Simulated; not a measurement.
# Photoemission of a AlN sheet with a substitutional Pt in every 18 sites, part 2 of 5

Aim: core-level components, unfolded bands and work function of a AlN sheet with a substitutional Pt in every 18 sites. Spin–orbit coupling is left out of the bands throughout.

DFT, PBE, plane-wave PAW, default files, scalar-relativistic.

So far, gap on the path (eV): step 2 (the plain sheet) 2.91.

## Step 3: Relaxing the atoms

System of this step: Al9PtN8. The cell holds 18 atoms: 1 Pt, 9 Al and 8 N. Cell: a = 9.378 Å, b = 9.378 Å, c = 14.610 Å, α = 90.0°, β = 90.0°, γ = 120.0°. It derives from AlN. How the cell was made: modified sheet; atom substituted; group: Pt. Vacuum lies along c.

Levels and vacuum steps follow bond lengths, so the atoms are relaxed first. A dipole correction cancels the field between unlike faces.

The input, input.yaml:

```yaml
crystal:
  lattice:
    - [9.378, 0.0, 0.0]
    - [-4.689, 8.1215862367, 0.0]
    - [0.0, 0.0, 14.6099874156]
  atoms:
    - { symbol: Pt, position: [0.221505342, 0.112528828, 0.5208757], spin: 0.3 }
    - { symbol: Al, position: [0.776669076, 0.55274329, 0.483416194] }
    - { symbol: "N", position: [0.887841883, 0.109726395, 0.482941245] }
    - { symbol: Al, position: [0.441188047, 0.21846824, 0.482458484], spin: 0.3 }
    - { symbol: Al, position: [0.444281637, 0.88767466, 0.48244005] }
    - { symbol: "N", position: [0.555015539, 0.444496397, 0.482090994] }
    - { symbol: Al, position: [0.446697538, 0.560214117, 0.481858683] }
    - { symbol: Al, position: [0.777271746, 0.888177611, 0.481842902] }
    - { symbol: "N", position: [0.219920624, 0.775074031, 0.481578457] }
    - { symbol: "N", position: [0.556060674, 0.112052023, 0.481104149] }
    - { symbol: "N", position: [0.88600497, 0.442446806, 0.480696351] }
    - { symbol: Al, position: [0.112031395, 0.889352344, 0.48060553], spin: 0.3 }
    - { symbol: Al, position: [0.778417767, 0.225121808, 0.480601413] }
    - { symbol: Al, position: [0.113216482, 0.557667433, 0.480545716] }
    - { symbol: "N", position: [0.889680999, 0.777282619, 0.48002693] }
    - { symbol: "N", position: [0.554558916, 0.77637033, 0.480014616] }
    - { symbol: Al, position: [0.110051246, 0.222670749, 0.479309848], spin: 0.3 }
    - { symbol: "N", position: [0.222130116, 0.442516016, 0.4791243] }
magnetization:
  spin_polarized: true
kpoints:
  mp_grid: { grid: [3, 3, 1] }
scf:
  occupations: { method: fermi_dirac, width: 0.03 }
  n_extra_bands: 14
hamiltonian:
  xc: pbe
  pseudopotentials: { kind: paw }
output:
  forces: true
  write_potential: true
  volumetric_format: []
efield:
  axis: 3
  dipole_correction: true
relax:
  f_tol: 0.03
  max_steps: 45
```

The run is started by

```bash
$ dft run input.yaml --threads 4 --pin off --max-ram 14336MiB --backend cpu --events-out ev --progress --plain --runs-dir out
```

Numbers of over 12 decimals in the logs are rounded to 6 here.

What it wrote:

```text
Warning: the band count 57 (scf.n_extra_bands) hosts the net moment |M| = 1.2000 μB (N_el = 85) but caps the reachable moment at 2·n_bands − N_el = 29.0000 μB, below the 62 bands that the automatic rule leaves for it — a moment growing past the seed, or the majority channel's smearing tail, pins there with fewer empty majority states than that count leaves; raise or omit scf.n_extra_bands unless the cap is intended
[...]
Crystal: 18 atoms, lattice volume = 1112.759 Å³
Basis set: ecut = 420 eV, 21721 PW (Γ), exchange–correlation on 128×128×200 points (8 copies of the dense FFT grid, shifted against one another)
Bands: 57, of which v1, the nominal top of the filled ones, is band 43 counted from 1 (42 counted from 0)
Symmetry: 1 space group operations
k-points: 5 of 9 (time reversal used)
[...]
Starting moments: Σ|m| = 1.2 μB on 4 of 18 sites
[...]
SCF iter   1: F=—  HF=-20462.297571 eV  |F-HF|=—  |Δ(HF+E_count)|=         —  Δρ=4.20e-2 (↑4.20e-2 ↓4.17e-2)  dr2=1.11e2  dr2_m=3.14e-2  M=0.853 μB ∫|m|=0.856 μB  β_m=1.00  ethr=3.10e-3  p=0.000 e·Å  D=6.20e-9 V/Å  ΔV_dip=-0.00 eV  dr2_dipole=5.05e-2  V_vac-E_F(+/−)=6.02/6.02 eV  ⟨swp⟩=8.2  Hψ=2917  notcnv=0
[...]
efield: sawtooth ramp at fractional position 0.9500 (placed from the atoms, in the widest stretch of the axis that holds none; the zero of the levels goes with the place), width 0.1000; the density the first Hamiltonian is built on has a dipole p = 0.000 e·Å; the dipole correction subtracts the counter field D = 6.20e-9 V/Å, which shifts the + side's vacuum level by -0.00 eV against the − side's; the planar-averaged density in the ramp window peaks in size at 1.5e-7 e/Å³
[...]
spin=Collinear: LDOS preconditioning applied to the charge; magnetization (m = ρ↑ − ρ↓) channel mixes plain (no charge-response kernel on spin).
SCF iter   2: F=—  HF=-20442.828385 eV  |F-HF|=—  |Δ(HF+E_count)|=    1.95e1  Δρ=2.32e-2 (↑2.32e-2 ↓2.29e-2)  dr2=3.75e1  dr2_m=1.15e-3  M=0.934 μB ∫|m|=0.947 μB  β_m=0.46  ethr=3.10e-3  p=-0.043 e·Å  D=-6.96e-3 V/Å  ΔV_dip=0.10 eV  dr2_dipole=1.51e-2  V_vac-E_F(+/−)=4.94/4.84 eV  ⟨swp⟩=4.0  Hψ=1252  notcnv=0  defer=80
density mixer auto → msr1: a metal under ldos (density of states about μ 0.38 of a free-electron gas's, 110 screened modes)
SCF iter   3: F=—  HF=-20436.341958 eV  |F-HF|=—  |Δ(HF+E_count)|=    6.49e0  Δρ=7.23e-3 (↑7.15e-3 ↓7.23e-3)  dr2=2.10e0  dr2_m=1.08e-2  M=0.979 μB ∫|m|=1.034 μB  β_m=0.58  ethr=3.10e-3  p=-0.126 e·Å  D=-2.05e-2 V/Å  ΔV_dip=0.30 eV  dr2_dipole=9.84e-3  V_vac-E_F(+/−)=3.40/3.09 eV  ⟨swp⟩=6.8  Hψ=1719  notcnv=0  defer=67
[...]
SCF iter  13: F=-20436.687083 eV  HF=-20436.687082 eV  |F-HF|=2.98e-7  |Δ(HF+E_count)|=   1.13e-6  Δρ=1.93e-6 (↑1.93e-6 ↓1.63e-6)  dr2=1.58e-7  dr2_m=5.78e-9  M=1.000 μB ∫|m|=1.066 μB  ethr=1.47e-9  p=-0.129 e·Å  D=-2.09e-2 V/Å  ΔV_dip=0.31 eV  dr2_dipole=7.79e-10  V_vac-E_F(+/−)=3.27/2.97 eV  ⟨swp⟩=11.2  Hψ=3937  notcnv=0
SCF 1 converged in 13 iterations: F = -20436.687083 eV  dr2 = 1.58e-7
[...]
relax step   1: F+E_penalty+E_count = -20436.68708277 eV  Δ(F+E_penalty+E_count) = +0.000e0 eV  max|allowed force component| = 1.368e1 eV/Å  Δτ_max = 0.0000 Å  (13 SCF iters, dr2 threshold 2.25e-5 eV, accepted)
[...]
Starting moments: Σ|m| = 1.2 μB on 4 of 18 sites; this step starts from the density that it was given
[...]
iter 1 solved again at ethr=2.79e-4 eV; its pass at ethr=3.10e-3 eV (dr2=2.37e-1 eV) is discarded
SCF iter   1: F=—  HF=-20441.819950 eV  |F-HF|=—  |Δ(HF+E_count)|=         —  Δρ=3.24e-3 (↑2.89e-3 ↓3.24e-3)  dr2=2.42e-1  dr2_m=1.05e-2  M=1.000 μB ∫|m|=1.083 μB  β_m=1.00  ethr=2.79e-4  p=-0.129 e·Å  D=-2.09e-2 V/Å  ΔV_dip=0.31 eV  dr2_dipole=1.05e-3  V_vac-E_F(+/−)=3.04/2.73 eV  ⟨swp⟩=1.8  Hψ=2953  notcnv=0  defer=46
efield: sawtooth ramp at fractional position 0.9500 (handed on by an earlier solve), width 0.1000; the density the first Hamiltonian is built on has a dipole p = -0.129 e·Å; the dipole correction subtracts the counter field D = -2.09e-2 V/Å, which shifts the + side's vacuum level by +0.31 eV against the − side's; the planar-averaged density in the ramp window peaks in size at 2.2e-6 e/Å³
[...]
spin=Collinear: Resta preconditioning applied to the charge; magnetization (m = ρ↑ − ρ↓) channel mixes plain (no charge-response kernel on spin).
SCF iter   2: F=—  HF=-20441.959331 eV  |F-HF|=—  |Δ(HF+E_count)|=   1.39e-1  Δρ=1.82e-3 (↑1.80e-3 ↓1.82e-3)  dr2=7.37e-2  dr2_m=1.53e-4  M=1.000 μB ∫|m|=1.080 μB  β_m=1.00  ethr=2.79e-4  p=-0.148 e·Å  D=-2.41e-2 V/Å  ΔV_dip=0.35 eV  dr2_dipole=5.65e-5  V_vac-E_F(+/−)=3.05/2.69 eV  ⟨swp⟩=4.2  Hψ=998  notcnv=0  defer=54  κ⁻¹=1.0e0(r=1)
density mixer auto → broyden: gapped, with many states about μ (density of states about μ 0.39 of a free-electron gas's, 110 screened modes)
SCF iter   3: F=—  HF=-20442.061745 eV  |F-HF|=—  |Δ(HF+E_count)|=   1.02e-1  Δρ=9.74e-4 (↑9.59e-4 ↓9.74e-4)  dr2=2.07e-2  dr2_m=2.26e-5  M=1.000 μB ∫|m|=1.081 μB  β_m=1.00  ethr=8.67e-5  p=-0.156 e·Å  D=-2.53e-2 V/Å  ΔV_dip=0.37 eV  dr2_dipole=3.30e-5  V_vac-E_F(+/−)=3.05/2.68 eV  ⟨swp⟩=2.7  Hψ=768  notcnv=0  defer=55  κ⁻¹=8.7e-2(r=2)
[...]
SCF iter   8: F=-20442.113962 eV  HF=-20442.113961 eV  |F-HF|=9.58e-7  |Δ(HF+E_count)|=   3.23e-6  Δρ=8.34e-6 (↑6.54e-6 ↓8.34e-6)  dr2=2.97e-6  dr2_m=4.14e-8  M=1.000 μB ∫|m|=1.082 μB  ethr=1.74e-8  p=-0.148 e·Å  D=-2.41e-2 V/Å  ΔV_dip=0.35 eV  dr2_dipole=2.50e-9  V_vac-E_F(+/−)=3.04/2.69 eV  ⟨swp⟩=10.1  Hψ=4522  notcnv=0
SCF 2 converged in 8 iterations: F = -20442.113962 eV  dr2 = 2.97e-6
[...]
relax step   2: F+E_penalty+E_count = -20442.11396218 eV  Δ(F+E_penalty+E_count) = -5.427e0 eV  max|allowed force component| = 6.971e0 eV/Å  Δτ_max = 0.1948 Å  (8 SCF iters, dr2 threshold 1.00e-4 eV, accepted)
SCF iter   1: F=—  HF=-20443.458394 eV  |F-HF|=—  |Δ(HF+E_count)|=         —  Δρ=2.54e-3 (↑2.43e-3 ↓2.54e-3)  dr2=1.72e-1  dr2_m=1.09e-2  M=1.000 μB ∫|m|=1.103 μB  β_m=1.00  ethr=1.33e-3  p=-0.148 e·Å  D=-2.41e-2 V/Å  ΔV_dip=0.35 eV  dr2_dipole=2.29e-4  V_vac-E_F(+/−)=3.04/2.69 eV  ⟨swp⟩=4.2  Hψ=1717  notcnv=0  defer=23
[...]
SCF iter   8: F=-20443.500493 eV  HF=-20443.500494 eV  |F-HF|=9.54e-7  |Δ(HF+E_count)|=   5.20e-7  Δρ=5.49e-6 (↑5.04e-6 ↓5.49e-6)  dr2=2.36e-6  dr2_m=1.58e-8  M=1.000 μB ∫|m|=1.099 μB  ethr=1.67e-8  p=-0.141 e·Å  D=-2.29e-2 V/Å  ΔV_dip=0.34 eV  dr2_dipole=2.46e-7  V_vac-E_F(+/−)=3.05/2.71 eV  ⟨swp⟩=9.3  Hψ=4534  notcnv=0
SCF 3 converged in 8 iterations: F = -20443.500493 eV  dr2 = 2.36e-6
relax step   3: F+E_penalty+E_count = -20443.50049312 eV  Δ(F+E_penalty+E_count) = -1.387e0 eV  max|allowed force component| = 3.735e0 eV/Å  Δτ_max = 0.1948 Å  (8 SCF iters, dr2 threshold 1.00e-4 eV, accepted)
[...]
relax step   4: F+E_penalty+E_count = -20444.10753623 eV  Δ(F+E_penalty+E_count) = -6.070e-1 eV  max|allowed force component| = 1.774e0 eV/Å  Δτ_max = 0.1946 Å  (8 SCF iters, dr2 threshold 1.00e-4 eV, accepted)
[...]
relax step   5: F+E_penalty+E_count = -20444.48759117 eV  Δ(F+E_penalty+E_count) = -3.801e-1 eV  max|allowed force component| = 1.589e0 eV/Å  Δτ_max = 0.2000 Å  (8 SCF iters, dr2 threshold 1.00e-4 eV, accepted)
[...]
relax step   6: F+E_penalty+E_count = -20444.75628451 eV  Δ(F+E_penalty+E_count) = -2.687e-1 eV  max|allowed force component| = 2.769e-1 eV/Å  Δτ_max = 0.1947 Å  (8 SCF iters, dr2 threshold 1.00e-4 eV, accepted)
[...]
relax step   7: F+E_penalty+E_count = -20444.82205900 eV  Δ(F+E_penalty+E_count) = -6.577e-2 eV  max|allowed force component| = 2.120e-1 eV/Å  Δτ_max = 0.1224 Å  (9 SCF iters, dr2 threshold 4.79e-6 eV, accepted)
[...]
relax step   8: F+E_penalty+E_count = -20444.82503413 eV  Δ(F+E_penalty+E_count) = -2.975e-3 eV  max|allowed force component| = 9.542e-3 eV/Å  Δτ_max = 0.0192 Å  (8 SCF iters, dr2 threshold 2.81e-6 eV, accepted)
[...]
SCF iter   2: F=-20444.825034 eV  HF=-20444.825034 eV  |F-HF|=4.26e-9  |Δ(HF+E_count)|=   6.10e-9  Δρ=6.41e-7 (↑5.92e-7 ↓6.41e-7)  dr2=1.96e-8  dr2_m=1.21e-10  M=1.000 μB ∫|m|=1.110 μB  ethr=3.55e-11  p=-0.090 e·Å  D=-1.47e-2 V/Å  ΔV_dip=0.21 eV  dr2_dipole=4.20e-10  V_vac-E_F(+/−)=3.55/3.34 eV  ⟨swp⟩=6.1  Hψ=3146  notcnv=0
SCF 9 converged in 2 iterations: F = -20444.825034 eV  dr2 = 1.96e-8
relax step   9: F+E_penalty+E_count = -20444.82503413 eV  Δ(F+E_penalty+E_count) = -5.639e-9 eV  max|allowed force component| = 9.539e-3 eV/Å  Δτ_max = 0.0000 Å  (2 SCF iters, accepted)
NSCF: frozen V_eff on 5 k-points
the band table was solved once a step of the walk had ended and its energy, with any forces and stress, was formed, with the checks that follow a solve (3876 applications of the Hamiltonian). They found nothing against the state; the energy, forces and stress were not computed again (output.eigenvalues in the input reference)
WARN: The output density's exchange-correlation potential varies sharply where the density is thin. Do not read a vacuum level from v_tot or v_xc, or from such a field of the output density. On a cell that repeats whose density bears no net charge and no dipole along the vacuum's axis use v_es (v_loc + v_h of the components); under efield.dipole_correction with no amplitude use v_es + v_field, which holds any externa [...]
SCF converged after 2 iterations
Stability not checked: this state was not tested for a lower state beside it, because the mixer in use, unlike msr1, does not test its closes by its own steps (another_mixer; see scf.mixing.algorithm and scf.lower_state_search)
Magnetization: 1.0000 μB (43.0000 up, 42.0000 down)
Absolute magnetization: 1.1175 μB (∫|ρ↑−ρ↓|, with the PAW one-centre terms)
[...]
Per-site moments (μB) at R_I (Å): [(0.133615, 0.986807), (0.000853308, 0.743984), (0.010000, 0.744032), (0.00703305, 0.746709), (4.1629050333893985e-5, 0.744051), (0.00979016, 0.744078), (4.156943091824885e-5, 0.744057), (4.018094423604537e-5, 0.744032), (0.00989237, 0.744051), (0.00979157, 0.744121), (0.000525753, 0.743972), (0.00740375, 0.746882), (0.000854536, 0.743972), (0.0008598, 0.744025), (0.010005, 0.744038), (0.000583553, 0.744595), (0.00742812, 0.746860), (0.00991044, 0.744057)]
Free energy (F): -20444.825034 eV
[...]
Internal energy: -20444.825032 eV  (E = F + TS)
E sigma→0 (E₀):  -20444.825033 eV
Entropy (-TS):   -0.000002 eV (-0.000 meV/atom)
Fermi energy:    -0.960868 eV
Dipole field:    D = -0.014689 V/Å  (p = -0.090329 e·Å, saw-weighted, corrected)
Work function:   Φ+ = 3.5546 eV   Φ− = 3.3400 eV
Levels:          The Fermi level and band energies are counted from a zero that moves with the ramp; work functions are not
[...]
--- Forces (eV/Å), atoms counted from 1 ---
  atom   1  Pt     0.00051791    -0.00237468     0.00531152
  atom   2  Al    -0.00116124     0.00124413    -0.00180365
  atom   3  N      0.00001893    -0.00030606    -0.00419425
  atom   4  Al     0.00105162     0.00115025    -0.00873359
  atom   5  Al     0.00034080     0.00218616     0.00588637
  atom   6  N      0.00125993     0.00278962    -0.00098126
  atom   7  Al     0.00058242     0.00068971     0.00591011
  atom   8  Al    -0.00108905    -0.00022082     0.00491766
  atom   9  N      0.00010745    -0.00139823    -0.00197557
  atom  10  N      0.00206699    -0.00202247     0.00036362
  atom  11  N      0.00010847     0.00065389    -0.00138892
  atom  12  Al     0.00243976    -0.00953888     0.00629859
  atom  13  Al     0.00109405    -0.00212583    -0.00195803
  atom  14  Al     0.00145201     0.00172603    -0.00602238
  atom  15  N     -0.00076762    -0.00037344    -0.00360106
  atom  16  N     -0.00022676    -0.00103577    -0.00460572
  atom  17  Al    -0.00576533     0.00716848     0.00708468
  atom  18  N     -0.00198338     0.00179579    -0.00050212
  max |Σ_I F_I| component: 4.70e-5 eV/Å
--- Band table (eV; the first three rows and the last of 10) ---
  k-point 0 ↑: bands = [... 39 lower, -3.8107, -3.3006, -3.1387, -1.4676, 0.0948, 0.1009, 0.2438, 1.4517, ... 10 higher]
  k-point 1 ↑: bands = [... 39 lower, -3.4745, -3.3636, -3.2565, -1.3695, -0.3491, 0.0055, 0.7590, 1.4985, ... 10 higher]
  k-point 2 ↑: bands = [... 39 lower, -3.4757, -3.3633, -3.2564, -1.3698, -0.3527, 0.0099, 0.7583, 1.4971, ... 10 higher]
  k-point 4 ↓: bands = [... 39 lower, -3.4425, -3.3356, -3.2308, -0.5390, -0.1796, 0.1850, 0.8694, 1.6482, ... 10 higher]
--- Relaxed structure (9 steps of the walk, 9 accepted, 0 SCFs on fresh bases) ---
  F+E_penalty+E_count = -20444.82503413 eV   max|allowed force component| = 9.539e-3 eV/Å
  atoms:
    - { symbol: Pt, position: [0.221493, 0.110794, 0.597385] }
    - { symbol: Al, position: [0.777481, 0.555203, 0.472479] }
    - { symbol: N, position: [0.888580, 0.110642, 0.474212] }
    - { symbol: Al, position: [0.446884, 0.223347, 0.491968] }
    - { symbol: Al, position: [0.444009, 0.888567, 0.474348] }
    - { symbol: N, position: [0.554907, 0.444015, 0.474581] }
    - { symbol: Al, position: [0.444014, 0.555224, 0.474287] }
    - { symbol: Al, position: [0.777323, 0.888554, 0.474269] }
    - { symbol: N, position: [0.221915, 0.777784, 0.474246] }
    - { symbol: N, position: [0.554878, 0.110683, 0.474554] }
    - { symbol: N, position: [0.888491, 0.444141, 0.471889] }
    - { symbol: Al, position: [0.109463, 0.886183, 0.491229] }
    - { symbol: Al, position: [0.777448, 0.222072, 0.472432] }
    - { symbol: Al, position: [0.110576, 0.555178, 0.472315] }
    - { symbol: N, position: [0.888627, 0.777766, 0.474295] }
    - { symbol: N, position: [0.555105, 0.777448, 0.471958] }
    - { symbol: Al, position: [0.109432, 0.223075, 0.491059] }
    - { symbol: N, position: [0.221918, 0.443908, 0.474026] }
```

The job ended after 3.2 min (4 threads of Arm Neoverse V2, shared host; peak memory 1.9 GiB).

The steps of the relaxation:

| step | energy less that of the first step (eV) | largest force component (eV/Å) |
| --- | --- | --- |
| 1 | 0.0000 | 13.6792 |
| 2 | -5.4269 | 6.9713 |
| 3 | -6.8134 | 3.7345 |
| 4 | -7.4205 | 1.7735 |
| 5 | -7.8005 | 1.5892 |
| 6 | -8.0692 | 0.2769 |
| 7 | -8.1350 | 0.2120 |
| 8 | -8.1380 | 0.0095 |
| 9 | -8.1380 | 0.0095 |

The atoms that moved most (Å):

| atom | dx | dy | dz | length |
| --- | --- | --- | --- | --- |
| Pt1 | 0.008 | -0.014 | 1.118 | 1.118 |
| Al17 | -0.008 | 0.003 | 0.172 | 0.172 |
| Al2 | -0.004 | 0.020 | -0.160 | 0.161 |
| Al12 | -0.009 | -0.026 | 0.155 | 0.158 |
| Al4 | 0.031 | 0.040 | 0.139 | 0.148 |
| N11 | 0.015 | 0.014 | -0.129 | 0.130 |
| N3 | 0.003 | 0.007 | -0.128 | 0.128 |
| Al14 | -0.013 | -0.020 | -0.120 | 0.123 |

This step gave:

| Item | Value |
| --- | --- |
| free energy | -20444.8250 eV |
| Fermi energy | -0.9609 eV |
| gap by band count | 0.6643 eV |
| magnetization | 1.0000 μB |
| absolute magnetization | 1.118 μB |
| symmetry operations | 1 |
| work function, upper face | 3.554 eV |
| work function, lower face | 3.34 eV |

The relaxation ends 452 meV an atom lower, with a largest force component of 0.0095 eV/Å.

(Part 2 of 5 ends here.)

[Logs are printed without paths, hosts, clocks, repeated set-up lines and the standing remarks that a program may print on its own settings, such as how far it seeks lower states.]

[Hosts, paths, dates, database ids (printed as entryN), source tags and the programs' standing remarks are cut or masked in the printed files.]

[Maps of the electrostatic potential energy from the program leave out the sawtooth potential of an applied field or a dipole correction, so their vacuum need not be flat; work functions include it.]
